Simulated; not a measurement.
**TaW2 in the C11b ordering: electron–phonon coupling and resistivity**

Wanted: the electron–phonon coupling λ, α²F(ω) and the phonon-limited resistivity of TaW2 in the C11b ordering, on meshes from cheap to dear.

Main program and level: unnamed code; DFT LDA, scalar-relativistic, plane waves, PAW, in the first sound run; inputs show where later runs differ.

The structure was built from a prototype and need not be the compound's stable phase.

## 1. Set-up

Symmetry: I4/mmm, No. 139, tetragonal system. Conventional cell: a = 3.212 Å, b = 3.212 Å, c = 9.635 Å, α = 90.00°, β = 90.00°, γ = 90.00°. Nearest to Ta lie 8 W at 2.78 Å. Nearest to W lie 4 Ta at 2.78 Å and 4 W at 2.78 Å. Farther neighbours are not listed.

Coordinates:

```cif
data_structure
_symmetry_space_group_name_H-M 'P 1'
_symmetry_Int_Tables_number 1
_cell_length_a 3.2116
_cell_length_b 3.2116
_cell_length_c 5.3258
_cell_angle_alpha 72.452
_cell_angle_beta 72.452
_cell_angle_gamma 90.000
_cell_volume 49.69
loop_
_atom_site_label
_atom_site_type_symbol
_atom_site_fract_x
_atom_site_fract_y
_atom_site_fract_z
_atom_site_occupancy
Ta1 Ta 0.00000 0.00000 0.00000 1
W2 W 0.66667 0.66667 0.66667 1
W3 W 0.33333 0.33333 0.33333 1
```

## 2. Rough relaxation

Large forces or a large pressure at the start call for a first relaxation with loose thresholds.

input.yaml reads:

```yaml
crystal:
  lattice:
    - [3.21156, 0.0, 0.0]
    - [0.0, 3.21156, 0.0]
    - [1.60578, 1.60578, 4.81735]
  atoms:
    - { symbol: Ta, position: [0.0, 0.0, 0.0] }
    - { symbol: W, position: [0.66666667, 0.66666667, 0.66666667] }
    - { symbol: W, position: [0.33333333, 0.33333333, 0.33333333] }
kpoints:
  mp_grid: { grid: [6, 6, 6] }
hamiltonian:
  xc: lda
scf:
  occupations: { method: gaussian, width: 0.1 }
output:
  forces: true
  stress: true
  eigenvalues: true
relax:
  adjacent_minimum: "off"
  f_tol: 0.05
  max_steps: 80
  cell: { stress_tol: 0.5 }
```

On the command line:

```
$ dft run input.yaml --threads 4 --pin off --max-ram 8192MiB --backend cpu --events-out ev --progress --plain --runs-dir out
```

Numbers of over 12 decimals in the logs are rounded to 6 here.

What it wrote:

```text
The last accepted step is kept in <dir> (removed where the run ends without a failure and the disk answers)
Engine: dft, aarch64-unknown-linux-gnu
Pseudopotentials: kind: paw
Pseudopotential: Ta, paw, valence charge 13, recommended cutoff 420 eV (normal), Ta.paw
Pseudopotential: W, paw, valence charge 14, recommended cutoff 420 eV (normal), W.paw
Functional definition: SPW92
  exchange = slater_x
  correlation = pw_c
Crystal: 3 atoms, lattice volume = 49.687 Å³
Basis set: ecut = 420 eV, 965 PW (Γ)
Bands: 25, of which v1, the nominal top of the filled ones, is band 21 counted from 1 (20 counted from 0)
Symmetry: 16 space group operations
Space group: I4/mmm (ITA 139), of the structure as read, at distance tolerance 3.7e-5 Å
k-points: 30 of 216
Non-local potential: Ta, projectors of the file, l = 0: 3, l = 1: 2, l = 2: 2, l = 3: 1
Non-local potential: W, projectors of the file, l = 0: 3, l = 1: 2, l = 2: 2, l = 3: 1
PAW form: soft (Blöchl's): semilocal exchange-correlation on the pseudo side does not see the compensation charge
PAW frozen core: Ta, regenerated for the run's functional, and the local potential with it (the file was generated under x = pbe(κ = 0.804, μ = 0.219515), c = pbe(β = 0.066725))
PAW frozen core: W, regenerated for the run's functional, and the local potential with it (the file was generated under x = pbe(κ = 0.804, μ = 0.219515), c = pbe(β = 0.066725))
PAW one-centre angular grid: Ta, 590 points (default); XC on 64 Gauss nodes
PAW one-centre angular grid: W, 590 points (default); XC on 64 Gauss nodes
Initial density: superposition of atomic densities (neutral atoms: chi_scale 0, normalization atom), corrected by the library's trained network
Initial wavefunctions: pseudopotential atomic-orbital guess
Functional: x = slater, c = lda
SCF iter   1: F=—  HF=-29942.581103 eV  |F-HF|=—  |Δ(HF+E_count)|=         —  Δρ=8.20e-3  dr2=7.23e-2  ethr=1.77e-3  ⟨swp⟩=4.8  Hψ=3089  notcnv=0
preconditioner: auto → Kerker (q_TF=auto, 2.642 Å⁻¹)  [metal: Δε(μ)=0.089 eV  Ē_g=4.932 eV  σ=0.100 eV  W_gap=0.46  n_scr=12 (ndim 8)  ℏωp=21.7 eV  f_vac=0.000  D(μ)=1.11/eV (n_scr^D=2)]
SCF iter   2: F=—  HF=-29942.572558 eV  |F-HF|=—  |Δ(HF+E_count)|=   8.54e-3  Δρ=4.58e-3  dr2=2.06e-2  ethr=1.76e-4  ⟨swp⟩=1.0  Hψ=990  notcnv=0
SCF iter   3: F=—  HF=-29942.568826 eV  |F-HF|=—  |Δ(HF+E_count)|=   3.73e-3  Δρ=6.37e-4  dr2=2.48e-4  ethr=5.02e-5  ⟨swp⟩=2.0  Hψ=948  notcnv=0
SCF iter   4: F=—  HF=-29942.568742 eV  |F-HF|=—  |Δ(HF+E_count)|=   8.42e-5  Δρ=8.32e-5  dr2=3.30e-6  ethr=6.04e-7  ⟨swp⟩=2.0  Hψ=991  notcnv=0
SCF iter   5: F=—  HF=-29942.568736 eV  |F-HF|=—  |Δ(HF+E_count)|=   5.60e-6  Δρ=1.73e-5  dr2=1.75e-7  ethr=8.05e-9  ⟨swp⟩=2.0  Hψ=1109  notcnv=0
SCF iter   6: F=-29942.568736 eV  HF=-29942.568736 eV  |F-HF|=3.77e-9  |Δ(HF+E_count)|=   4.78e-8  Δρ=3.06e-6  dr2=6.04e-9  ethr=2.44e-10  ⟨swp⟩=6.6  Hψ=2950  notcnv=0
SCF 1 converged in 6 iterations: F = -29942.568736 eV  dr2 = 6.04e-9
  greatest PAW one-centre occupation: 1.000 electrons in one spin orbital (limit 2), on the Ta atom at site 0 (counted from 0), in its partial waves of l = 0
relax step   1: F+E_penalty+E_count = -29942.56873644 eV  Δ(F+E_penalty+E_count) = +0.000e0 eV  max|allowed force component| = 8.735e-1 eV/Å  Δτ_max = 0.0000 Å  P = -11.175 GPa  Ω = 49.687 Å³  (6 SCF iters, dr2 threshold 1.00e-7 eV, accepted)
Crystal: 3 atoms, lattice volume = 42.983 Å³
Basis set: ecut = 420 eV, 859 PW (Γ)
Initial density: handed on by an earlier stage of this run
Initial wavefunctions: those handed on with the density
iter 1 solved again at ethr=9.97e-5 eV; its pass at ethr=3.10e-3 eV (dr2=4.09e-2 eV) is discarded
SCF iter   1: F=—  HF=-29941.872819 eV  |F-HF|=—  |Δ(HF+E_count)|=         —  Δρ=1.38e-2  dr2=4.14e-2  ethr=9.97e-5  ⟨swp⟩=1.4  Hψ=4590  notcnv=0
preconditioner: auto → Kerker (q_TF=auto, 2.707 Å⁻¹)  [metal: Δε(μ)=0.023 eV  Ē_g=5.724 eV  σ=0.100 eV  W_gap=0.13  n_scr=10 (ndim 8)  ℏωp=23.4 eV  f_vac=0.000  D(μ)=2.06/eV (n_scr^D=24)]
SCF iter   2: F=—  HF=-29941.869184 eV  |F-HF|=—  |Δ(HF+E_count)|=   3.64e-3  Δρ=7.77e-3  dr2=1.22e-2  ethr=9.97e-5  ⟨swp⟩=1.1  Hψ=752  notcnv=0
SCF iter   3: F=—  HF=-29941.867272 eV  |F-HF|=—  |Δ(HF+E_count)|=   1.91e-3  Δρ=9.54e-4  dr2=7.33e-4  ethr=2.98e-5  ⟨swp⟩=2.4  Hψ=1176  notcnv=0
SCF iter   4: F=—  HF=-29941.867135 eV  |F-HF|=—  |Δ(HF+E_count)|=   1.37e-4  Δρ=2.72e-4  dr2=4.09e-5  ethr=1.79e-6  ⟨swp⟩=2.0  Hψ=850  notcnv=0
SCF iter   5: F=—  HF=-29941.867124 eV  |F-HF|=—  |Δ(HF+E_count)|=   1.05e-5  Δρ=4.51e-5  dr2=1.23e-6  ethr=9.97e-8  ⟨swp⟩=2.0  Hψ=996  notcnv=0
SCF iter   6: F=-29941.867124 eV  HF=-29941.867124 eV  |F-HF|=2.34e-9  |Δ(HF+E_count)|=   2.83e-7  Δρ=6.71e-6  dr2=1.03e-8  ethr=7.32e-10  ⟨swp⟩=6.4  Hψ=3367  notcnv=0
SCF 2 converged in 6 iterations: F = -29941.867124 eV  dr2 = 1.03e-8
relax step   2: F+E_penalty+E_count = -29941.86712412 eV  Δ(F+E_penalty+E_count) = +7.016e-1 eV  max|allowed force component| = 3.414e0 eV/Å  Δτ_max = 0.1076 Å  P = +42.403 GPa  Ω = 42.983 Å³  energy of the carried Pulay correction = +1.760e-3 eV  (6 SCF iters, dr2 threshold 3.00e-7 eV, rejected (line search))
Crystal: 3 atoms, lattice volume = 48.108 Å³
Basis set: ecut = 420 eV, 963 PW (Γ)
iter 1 solved again at ethr=1.09e-4 eV; its pass at ethr=3.10e-3 eV (dr2=4.46e-2 eV) is discarded
SCF iter   1: F=—  HF=-29942.667948 eV  |F-HF|=—  |Δ(HF+E_count)|=         —  Δρ=1.14e-2  dr2=4.40e-2  ethr=1.09e-4  ⟨swp⟩=1.1  Hψ=4601  notcnv=0
preconditioner: auto → none  [insulator: Δε(μ)=0.190 eV  Ē_g=5.143 eV  σ=0.100 eV  W_gap=0.61  n_scr=12 (ndim 8)  ℏωp=22.1 eV  f_vac=0.000  D(μ)=1.26/eV (n_scr^D=10)  ε∞_Penn≈19.4]
SCF iter   2: F=—  HF=-29942.661920 eV  |F-HF|=—  |Δ(HF+E_count)|=   6.03e-3  Δρ=5.08e-3  dr2=4.54e-3  ethr=1.07e-4  ⟨swp⟩=2.0  Hψ=965  notcnv=0
SCF iter   3: F=—  HF=-29942.661955 eV  |F-HF|=—  |Δ(HF+E_count)|=   3.47e-5  Δρ=2.18e-3  dr2=1.41e-3  ethr=1.11e-5  ⟨swp⟩=2.1  Hψ=1206  notcnv=0
SCF iter   4: F=—  HF=-29942.661907 eV  |F-HF|=—  |Δ(HF+E_count)|=   4.78e-5  Δρ=3.66e-4  dr2=3.86e-5  ethr=3.45e-6  ⟨swp⟩=2.0  Hψ=1000  notcnv=0
SCF iter   5: F=—  HF=-29942.661912 eV  |F-HF|=—  |Δ(HF+E_count)|=   5.11e-6  Δρ=3.67e-5  dr2=2.31e-7  ethr=9.42e-8  ⟨swp⟩=2.0  Hψ=998  notcnv=0
SCF iter   6: F=—  HF=-29942.661909 eV  |F-HF|=—  |Δ(HF+E_count)|=   3.35e-6  Δρ=8.98e-6  dr2=9.86e-9  ethr=5.64e-10  ⟨swp⟩=2.7  Hψ=1323  notcnv=0
SCF iter   7: F=-29942.661909 eV  HF=-29942.661909 eV  |F-HF|=7.64e-11  |Δ(HF+E_count)|=  9.46e-11  Δρ=6.23e-7  dr2=1.13e-10  ethr=7.32e-12  ⟨swp⟩=5.1  Hψ=2849  notcnv=0
SCF 3 converged in 7 iterations: F = -29942.661909 eV  dr2 = 1.13e-10
relax step   3: F+E_penalty+E_count = -29942.66190889 eV  Δ(F+E_penalty+E_count) = -9.317e-2 eV  max|allowed force component| = 2.337e-1 eV/Å  Δτ_max = 0.0229 Å  P = -2.246 GPa  Ω = 48.108 Å³  energy of the carried Pulay correction = +3.929e-4 eV  (7 SCF iters, accepted)
[...]
relax step   4: F+E_penalty+E_count = -29942.66527668 eV  Δ(F+E_penalty+E_count) = -3.368e-3 eV  max|allowed force component| = 4.870e-2 eV/Å  Δτ_max = 0.0080 Å  P = +0.262 GPa  Ω = 47.721 Å³  energy of the carried Pulay correction = +4.909e-4 eV  (6 SCF iters, dr2 threshold 3.00e-7 eV, accepted)
[...]
relax step   5: F+E_penalty+E_count = -29942.66617121 eV  Δ(F+E_penalty+E_count) = -8.945e-4 eV  max|allowed force component| = 1.563e-2 eV/Å  Δτ_max = 0.0004 Å  P = +0.261 GPa  Ω = 47.721 Å³  energy of the carried Pulay correction = +4.909e-4 eV  (6 SCF iters, dr2 threshold 3.00e-7 eV, accepted)
Initial wavefunctions: pseudopotential atomic-orbital guess (no wavefunctions were taken with the density)
iter 1 solved again at ethr=4.25e-9 eV; its pass at ethr=3.10e-3 eV (dr2=1.74e-6 eV) is discarded
SCF iter   1: F=—  HF=-29942.665697 eV  |F-HF|=—  |Δ(HF+E_count)|=         —  Δρ=6.36e-5  dr2=2.46e-7  ethr=4.25e-9  ⟨swp⟩=4.3  Hψ=5631  notcnv=0
preconditioner: auto → none  [insulator: Δε(μ)=0.135 eV  Ē_g=5.176 eV  σ=0.100 eV  W_gap=0.63  n_scr=12 (ndim 8)  ℏωp=22.2 eV  f_vac=0.000  D(μ)=1.43/eV (n_scr^D=10)  ε∞_Penn≈19.3]
SCF iter   2: F=—  HF=-29942.665697 eV  |F-HF|=—  |Δ(HF+E_count)|=   3.02e-7  Δρ=3.10e-5  dr2=5.47e-8  ethr=6.01e-10  ⟨swp⟩=1.0  Hψ=750  notcnv=0
iter 3 did not close the SCF: its close was put off for the readings that it lacked (scf_convergence_deferred on its scf_iter line)
SCF iter   3: F=-29942.665697 eV  HF=-29942.665697 eV  |F-HF|=3.49e-10  |Δ(HF+E_count)|=   3.75e-9  Δρ=1.42e-6  dr2=5.44e-10  ethr=1.33e-10  ⟨swp⟩=2.0  Hψ=1341  notcnv=0
iter 4 did not close the SCF: its close was put off for the readings that it lacked (scf_convergence_deferred on its scf_iter line)
SCF iter   4: F=-29942.665697 eV  HF=-29942.665697 eV  |F-HF|=3.64e-12  |Δ(HF+E_count)|=  7.64e-11  Δρ=3.49e-7  dr2=1.44e-11  ethr=1.33e-12  ⟨swp⟩=2.3  Hψ=1118  notcnv=0
iter 5 did not close the SCF: its close was put off for the readings that it lacked (scf_convergence_deferred on its scf_iter line)
SCF iter   5: F=-29942.665697 eV  HF=-29942.665697 eV  |F-HF|=3.64e-12  |Δ(HF+E_count)|=  3.64e-12  Δρ=6.60e-8  dr2=4.94e-12  ethr=1.00e-12  ⟨swp⟩=1.0  Hψ=750  notcnv=0
iter 6 did not close the SCF: its close was put off for the readings that it lacked (scf_convergence_deferred on its scf_iter line)
SCF iter   6: F=-29942.665697 eV  HF=-29942.665697 eV  |F-HF|=1.09e-11  |Δ(HF+E_count)|=  1.09e-11  Δρ=1.81e-8  dr2=3.65e-13  ethr=1.00e-12  ⟨swp⟩=1.0  Hψ=750  notcnv=0
SCF iter   7: F=-29942.665697 eV  HF=-29942.665697 eV  |F-HF|=3.64e-12  |Δ(HF+E_count)|=  7.28e-12  Δρ=4.25e-9  dr2=3.73e-15  ethr=1.00e-12  ⟨swp⟩=1.1  Hψ=1628  notcnv=0
SCF 6 converged in 7 iterations: F = -29942.665697 eV  dr2 = 3.73e-15
relax step   6: F+E_penalty+E_count = -29942.66569721 eV  Δ(F+E_penalty+E_count) = +4.740e-4 eV  max|allowed force component| = 1.566e-2 eV/Å  Δτ_max = 0.0000 Å  P = +0.257 GPa  Ω = 47.721 Å³  stress off target by 4.10e-1 GPa  SCF on the basis re-selected at this cell (its energy is not comparable with the rows above)  (7 SCF iters)
basis re-selected at this cell: Δ(F+E_penalty+E_count) = +4.740e-4 eV, ΔP = -0.005 GPa vs the last step (what re-selecting the basis moved, of the pressure what is left beyond the Pulay correction that the steps carried, after the strain that the cell walked since its last selection, with what the two solves' SCF thresholds leave and, on support functions, any second-order correction that the steps lacked; it is no m [...]
SCF converged after 7 iterations
Free energy (F): -29942.665697 eV
Harris-Foulkes:  -29942.665697 eV  (|F-HF|=3.64e-12)
Internal energy: -29942.658565 eV  (E = F + TS)
E sigma→0 (E₀):  -29942.662131 eV
Entropy (-TS):   -0.007132 eV (-2.377 meV/atom)
Fermi energy:    21.484180 eV
--- Per-component energies (eV) ---
  E_band       = -245.768466
  E_kinetic    = 1272.196935
  E_local      = -1709.435543  (includes V_loc(G=0)·N_el)
  E_nonlocal   = 34.660254
  E_hartree    = 610.290586
  E_xc         = -748.851347
  E_vxc        = -684.430965  (∫ρ·V_xc dr)
  E_paw        = -24768.974518  (= ΣΔE_a)
  E_vpaw       = -379.340335  (= ΣTr[D̂ρ^β])
  E_aug_tail   = 0.000016  (compensation charges beyond the density's cutoff)
  E_ewald      = -4633.370158
  E_core_change = 0.825209  (= ΣΔE_core)
  E_smearing   = -0.007132  (= −TS)
  E_closure    = 0.000000  (closes the sum)
  Σ components = -29942.665697   (vs F -29942.665697, Δ=0.00e0)
--- Forces (eV/Å), atoms counted from 1 ---
  atom   1  Ta    -0.00000000    -0.00000000     0.00000000
  atom   2  W      0.00000000     0.00000000     0.01566049
  atom   3  W      0.00000000     0.00000000    -0.01566049
  max |Σ_I F_I| component: 1.58e-29 eV/Å
--- Stress (GPa, compression-positive) ---
        0.410209      -0.000000       0.000000
       -0.000000       0.410209       0.000000
        0.000000       0.000000      -0.050577
  P = ⅓ Tr σ = 0.2566 GPa (2.566 kbar)
--- Band table (eV; the first three rows and the last of 30) ---
  k-point 0: bands = [... 17 lower, 21.0695, 21.0695, 21.1098, 23.1307, 23.1307, 23.7899, 23.7899, 24.6892]
  k-point 1: bands = [... 17 lower, 21.0367, 21.0367, 21.2352, 22.3390, 22.3390, 24.2124, 24.4688, 24.8317]
  k-point 2: bands = [... 17 lower, 20.9856, 20.9856, 21.5788, 21.6766, 21.6766, 23.0421, 23.5035, 25.0995]
  k-point 29: bands = [... 17 lower, 19.2631, 19.7753, 21.6832, 22.6861, 24.6091, 24.7957, 25.2070, 25.2757]
--- Relaxed structure (5 steps of the walk, 4 accepted, 1 SCFs on fresh bases) ---
  F+E_penalty+E_count = -29942.66569721 eV   max|allowed force component| = 1.566e-2 eV/Å   (the final SCF, on the basis selected at the relaxed cell)
  cell:  # Å, volume = 47.7212 Å³
    - [3.163483, 0, 0.0]
    - [0, 3.163483, 0.0]
    - [1.581741, 1.581741, 4.768489]
  atoms:
    - { symbol: Ta, position: [-1.2003303863305243e-19, -1.2003303863305253e-19, 2.4006607726610506e-19] }
    - { symbol: W, position: [0.669836, 0.669836, 0.660328] }
    - { symbol: W, position: [0.330164, 0.330164, 0.339672] }
```

Elapsed: 3.6 s, on 4 threads of Arm Neoverse V2, shared host; peak memory 0.35 GiB.

Step by step:

| step | energy less that of the first step (eV) | largest force component (eV/Å) | pressure (GPa) | volume (Å³) |
| --- | --- | --- | --- | --- |
| 1 | 0.0000 | 0.8735 | -11.18 | 49.69 |
| 2 | 0.7016 | 3.4140 | 42.40 | 42.98 |
| 3 | -0.0932 | 0.2337 | -2.25 | 48.11 |
| 4 | -0.0965 | 0.0487 | 0.26 | 47.72 |
| 5 | -0.0974 | 0.0156 | 0.26 | 47.72 |
| 6* | -0.0970 | 0.0157 | 0.26 | 47.72 |

Relaxation steps marked * repeat the geometry before them on a plane-wave basis chosen anew for their cell, so energy and pressure can jump there. Relaxation step 2 was tried and not accepted.

The run keeps the 16 symmetry operations that it works with, so distortions that break them were not tested.

| conventional cell, symmetrised | before | after | change |
| --- | --- | --- | --- |
| a (Å) | 3.212 | 3.163 | -1.5 % |
| b (Å) | 3.212 | 3.163 | -1.5 % |
| c (Å) | 9.635 | 9.537 | -1.0 % |
| volume (Å³/atom) | 16.56 | 15.91 | -4.0 % |

The atoms that moved most (Å, as changes of fractional coordinates times the final cell):

| atom | dx | dy | dz | length |
| --- | --- | --- | --- | --- |
| W2 | 0.000 | 0.000 | -0.030 | 0.030 |
| W3 | 0.000 | 0.000 | 0.030 | 0.030 |

Final coordinates:

```xyz
3
Lattice="3.1635 0.0000 0.0000 0.0000 3.1635 0.0000 1.5817 1.5817 4.7685" Properties=species:S:1:pos:R:3 pbc="T T T"
Ta    0.0000    0.0000    0.0000
W     3.1635    3.1635    3.1488
W     1.5817    1.5817    1.6197
```

This step gave:

```
pressure          : 0.2566 GPa
volume per atom   : 15.91 Å³
metallic on mesh  : yes
gap on the k-mesh : 0 eV
```

The largest force is now 0.016 eV/Å and the largest stress component 0.41 GPa.

## 3. Relaxation

Lattice constant and positions set the bands and the force constants, so the cell is relaxed first.

input.yaml, the sections that differ from step 2:

```yaml
crystal:
  lattice:
    - [3.163482769, 0.0, 0.0]
    - [0.0, 3.163482769, 0.0]
    - [1.5817413845, 1.5817413845, 4.7684889573]
  atoms:
    - { symbol: Ta, position: [0.0, 0.0, 0.0] }
    - { symbol: W, position: [0.6698358482, 0.6698358482, 0.6603283036] }
    - { symbol: W, position: [0.3301641518, 0.3301641518, 0.3396716964] }
kpoints:
  mp_grid: { grid: [10, 10, 10] }
relax:
  adjacent_minimum: "off"
  f_tol: 0.005
  max_steps: 80
  cell: { stress_tol: 0.05 }
# hamiltonian, scf, output: as in step 2
```

What it wrote:

```text
[the first part of the log is left out]
  E_paw        = -24769.042920  (= ΣΔE_a)
  E_vpaw       = -379.430854  (= ΣTr[D̂ρ^β])
  E_aug_tail   = 0.000017  (compensation charges beyond the density's cutoff)
  E_ewald      = -4634.918143
  E_core_change = 0.825209  (= ΣΔE_core)
  E_smearing   = -0.005300  (= −TS)
  E_closure    = 0.000000  (closes the sum)
  Σ components = -29942.675044   (vs F -29942.675044, Δ=0.00e0)
--- Forces (eV/Å), atoms counted from 1 ---
  atom   1  Ta    -0.00000000     0.00000000     0.00000000
[...]
-0.000000       0.018534      -0.000000
       -0.000000      -0.000000      -0.023601
  P = ⅓ Tr σ = 0.0045 GPa (0.045 kbar)
--- Band table (eV; the first three rows and the last of 102) ---
[...]
--- Relaxed structure (3 steps of the walk, 2 accepted, 1 SCFs on fresh bases) ---
[...]
cell:  # Å, volume = 47.6707 Å³
    - [3.162140, 0.0, 0]
    - [0, 3.162140, 0]
    - [1.581070, 1.581070, 4.767488]
  atoms:
    - { symbol: Ta, position: [0, 0, 0] }
    - { symbol: W, position: [0.669910, 0.669910, 0.660181] }
    - { symbol: W, position: [0.330090, 0.330090, 0.339819] }
```

It took 5.8 s on 4 threads; peak memory 0.42 GiB; 22 s of CPU time.

Little changed from the start: no atom moved by 0.005 Å and no cell edge by 0.1 %.

This step gave:

```
pressure        : 0.004489 GPa
volume per atom : 15.89 Å³
```

The largest force is now 0.0014 eV/Å and the largest stress component 0.024 GPa.

## 4. Relaxing tightly for phonons

Residual forces and stress shift phonon frequencies, so the cell is relaxed again, with tight thresholds and the mesh and smearing of this input.

input.yaml reads:

```yaml
crystal:
  lattice:
    - [3.1621401143, 0.0, 0.0]
    - [0.0, 3.1621401143, 0.0]
    - [1.5810700571, 1.5810700571, 4.7674883402]
  atoms:
    - { symbol: Ta, position: [0.0, 0.0, 0.0] }
    - { symbol: W, position: [0.6699095262, 0.6699095262, 0.6601809477] }
    - { symbol: W, position: [0.3300904738, 0.3300904738, 0.3398190523] }
kpoints:
  mp_grid: { grid: [10, 10, 10] }
hamiltonian:
  xc: lda
scf:
  occupations: { method: methfessel_paxton, width: 0.2 }
output:
  forces: true
  stress: true
  eigenvalues: true
relax:
  adjacent_minimum: "off"
  f_tol: 0.001
  max_steps: 60
  cell: { stress_tol: 0.01 }
```

What it wrote:

```text
[the first part of the log is left out]
  E_paw        = -24769.042554  (= ΣΔE_a)
  E_vpaw       = -379.430795  (= ΣTr[D̂ρ^β])
  E_aug_tail   = 0.000017  (compensation charges beyond the density's cutoff)
  E_ewald      = -4634.953142
  E_core_change = 0.825209  (= ΣΔE_core)
  E_smearing   = 0.001242  (= −TS)
  E_closure    = 0.000000  (closes the sum)
  Σ components = -29942.672518   (vs F -29942.672518, Δ=0.00e0)
--- Forces (eV/Å), atoms counted from 1 ---
  atom   1  Ta    -0.00000000    -0.00000000     0.00000000
[...]
-0.000000      -0.000000      -0.000672
  P = ⅓ Tr σ = -0.0010 GPa (-0.010 kbar)
--- Band table (eV; the first three rows and the last of 102) ---
[...]
--- Relaxed structure (4 steps of the walk, 3 accepted, 1 SCFs on fresh bases) ---
[...]
cell:  # Å, volume = 47.6702 Å³
    - [3.162644, 0, 1.6584464522987357e-11]
    - [0, 3.162644, 1.6584464511342525e-11]
    - [1.581322, 1.581322, 4.765917]
  atoms:
    - { symbol: Ta, position: [0, 0, 0] }
    - { symbol: W, position: [0.669899, 0.669899, 0.660203] }
    - { symbol: W, position: [0.330101, 0.330101, 0.339797] }
```

The job ended after 6.6 s (4 threads; peak memory 0.42 GiB; 24 s of CPU time).

Little changed from the start: no atom moved by 0.005 Å and no cell edge by 0.1 %.

Numbers from this step:

```
pressure : -0.001049 GPa
```

The largest force is now 4.0e-4 eV/Å and the largest stress component 0.0012 GPa, small enough for phonons.

(Continued in part 2 of 5.)

[Logs are printed without paths, hosts, clocks, repeated set-up lines and the standing remarks that a program may print on its own settings, such as how far it seeks lower states.]

[Hosts, paths, dates, database ids (printed as entryN), source tags and the programs' standing remarks are cut or masked in the printed files.]
